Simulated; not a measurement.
# Photoemission of C(111) with F on 50 % of the top atoms and H on the rest, part 3 of 3

Aim: core-level components, unfolded bands and work function of C(111) with F on 50 % of the top atoms and H on the rest.

DFT, PBE, plane-wave PAW, scalar-relativistic; PAW set soft_1.

So far, gap on the k-mesh (eV): step 2 (relaxation) 2.82; step 3 (layer-resolved bands, DOS and potential) 2.82.

## (7) Shifts from the Z+1 runs

An atom with a screened core hole acts like the next element, so the difference of two such total energies is the shift between the two sites; positive is more bound. Shifts count from the last listed atom of each element.

| atom | region | replaced by | shell meant | free energy (eV) | shift (eV) |
| --- | --- | --- | --- | --- | --- |
| C8 | layer 1 | N | 1s | -7860.965 | -0.21 |
| C9 | layer 2 | N | 1s | -7860.632 | +0.12 |
| C17 | middle | N | 1s | -7860.750 | +0.00 |

The stand-in's nearest image is 5.0 Å away. The method gives no absolute levels and the same shift for every shell of an atom.

## (8) Other settings

This step: DFT, PBE, plane-wave PAW, scalar-relativistic; changed: basis.ecutwfc = "250 eV", scf.occupations.method = "cold", scf.occupations.width = 0.15.

System of this step: H3C12F. The cell holds 32 atoms: 2 F, 6 H and 24 C. Its edges and angles: a = 5.044 Å, b = 5.044 Å, c = 21.024 Å, α = 90.0°, β = 90.0°, γ = 60.0°. It derives from C. How the cell was made: terminated face; group: F; share of top atoms: 0.5; rest: H; oxygen in back bonds: 0; lower face: H. Regions: ad, 4 atoms (2 F and 2 H); L1, 4 atoms (4 C); L2, 4 atoms (4 C); L3, 4 atoms (4 C); mid, 4 atoms (4 C); rest, 12 atoms (8 C and 4 H). Vacuum lies along c.

Other settings are tried.

The input, input.yaml:

```yaml
crystal:
  lattice:
    - [5.044499777, 0.0, 0.0]
    - [2.5222498885, 4.3686649563, 0.0]
    - [0.0, 0.0, 21.0236689229]
  atoms:
    - { symbol: F, position: [-0.0001066285, 0.000213257, 0.6719578018] }
    - { symbol: F, position: [0.4998933715, 0.000213257, 0.6719578018] }
    - { symbol: H, position: [0.0001887237, 0.4996225525, 0.6582515657] }
    - { symbol: H, position: [0.5001887237, 0.4996225525, 0.6582515657] }
    - { symbol: C, position: [-0.0004469835, 0.0008939671, 0.6052015519] }
    - { symbol: C, position: [0.4995530165, 0.0008939671, 0.6052015519] }
    - { symbol: C, position: [0.000275856, 0.499448288, 0.6060378481] }
    - { symbol: C, position: [0.500275856, 0.499448288, 0.6060378481] }
[... 20 atom lines left out ...]
    - { symbol: H, position: [0.0, 0.0, 0.332958059] }
    - { symbol: H, position: [0.5, 0.0, 0.332958059] }
    - { symbol: H, position: [0.0, 0.5, 0.332958059] }
    - { symbol: H, position: [0.5, 0.5, 0.332958059] }
kpoints:
  mp_grid: { grid: [6, 6, 1] }
scf:
  occupations: { method: cold, width: 0.15 }
  n_extra_bands: 23
hamiltonian:
  xc: pbe
  pseudopotentials: { kind: paw, paw: { folder: soft_1 } }
output:
  forces: true
  write_potential: true
  volumetric_format: []
  dos:
    projected:
      site_lists:
        adsorbate: [0, 1, 2, 3]
        layer_1: [4, 5, 6, 7]
        layer_2: [8, 9, 10, 11]
        layer_3: [12, 13, 14, 15]
        middle: [16, 17, 18, 19]
        other_layers: [20, 21, 22, 23, 24, 25, 26, 27, 28, 29, 30, 31]
    de: 0.05
    e_range: [-30, 12]
    method: { smearing: { sigma: 0.12, scheme: gaussian } }
efield:
  axis: 3
  dipole_correction: true
basis:
  ecutwfc: "250 eV"
```

The run is started by

```console
$ dft run input.yaml --threads 4 --pin off --max-ram 11264MiB --backend cpu --events-out ev --progress --plain --runs-dir out
```

Elapsed: 13 s, on 4 threads of Arm Neoverse V1, shared host; peak memory 0.7 GiB.

Residual by cycle:

cycle, log10 residual and a bar from the least value:
```
        1        1.4 ##############################
        2        0.7 ############################
        3       -0.6 #######################
        4       -1.7 ####################
        5       -2.6 #################
        6       -3.7 ##############
        7       -4.6 ###########
        8       -5.6 ########
        9       -6.9 ###
       10       -7.9
```

The run finished with changed settings (basis.ecutwfc = "250 eV", scf.occupations.method = "cold" and scf.occupations.width = 0.15); it serves as a test.

The two runs compared:

| quantity | this run | sound run | difference |
| --- | --- | --- | --- |
| free energy (eV) | -7718.4 | -7731.9 | 13.5 |
| energy at zero smearing (eV) | -7718.4 | -7731.9 | 13.5 |
| Fermi energy (eV) | 2.3729 | 2.3346 | 0.0383 |
| gap on the k-mesh (eV) | 2.8950 | 2.8169 | 0.0781 |
| ionisation potential, upper face (eV) | 6.389 | 6.2016 | 0.187 |
| upper vacuum level less the lowest empty level (Kohn–Sham affinity) (eV) | 3.4941 | 3.3847 | 0.109 |
| ionisation potential, lower face (eV) | 3.7515 | 3.6125 | 0.139 |

One result that differs is the ionisation potential, lower face, 3.75 eV against 3.61 eV.

## (9) Outcome

| Quantity | Value |
| --- | --- |
| ionisation potential | 6.20 eV (upper face; lower face 3.61 eV) |
| electron affinity (Kohn–Sham) | 3.38 eV (slab's lowest empty level against the upper vacuum) |
| C core shifts among the listed atoms, from the last listed one | -0.21 to +0.12 eV |

What this shows: The valence top of C(111) with F on 50 % of the top atoms and H on the rest lies 6.20 eV (upper face; lower face 3.61 eV) below the vacuum and the lowest empty level 3.38 eV below the vacuum of the upper face. That empty level sits on the lower face (86 % of its weight), so it is a surface level and no edge of the bulk's conduction band; it lies 0.80 eV below the vacuum of that face. No level with weight over 0.3 between −3.0 and 3.0 eV at the labelled points has over 60 % of its weight in the top region and under 6 % in the middle, the test used here for a surface state; levels near these limits can still be surface states of a thicker slab. The upper face's value lies 2.59 eV above that of the hydrogen-covered lower face; the difference is the dipole step of the groups. Core shifts by the Z+1 route: C -0.21 to +0.12 eV. Among the sites run, the most bound C 1s level is that of C9 (layer 2), bonded to 4 C; the least bound, 0.33 eV shallower, that of C8 (layer 1), bonded to 3 C and 1 H. With the next element in place the extra electron enters the lowest empty band of the cell, and its attraction to the stand-in enters the order. At 21.2 eV the valence spectrum has its highest listed peaks within 10.8 eV at 2.7 eV (C 2p), 3.2 eV (C 2p), 4.3 eV (C 2p), 5.7 eV (C 2p) and 7.7 eV (C 2p). At 1486.7 eV the valence spectrum has its highest listed peaks within 26.6 eV at 8.1 eV (C 2s), 10.9 eV (C 2s), 14.6 eV (C 2s), 15.6 eV (C 2s) and 24.8 eV (F 2s). The shell named is the one with most of the intensity, cross sections included, not always the one with most states there. The slab's own atoms span 4.6 Å, so bulk bands appear as a few quantum-well levels, and states of the two faces can mix. The program warns of density or levels in the vacuum in some of these runs, so vacuum levels and energy differences can be a little off. The affinity uses the Kohn–Sham gap, which is too small, so the true affinity is lower and the true ionisation potential usually higher.

[Logs are printed without paths, hosts, clocks, repeated set-up lines and the standing remarks that a program may print on its own settings, such as how far it seeks lower states.]

[Hosts, paths, dates, database ids (printed as entryN), source tags and the programs' standing remarks are cut or masked in the printed files.]

[Maps of the electrostatic potential energy from the program leave out the sawtooth potential of an applied field or a dipole correction, so their vacuum need not be flat; work functions include it.]
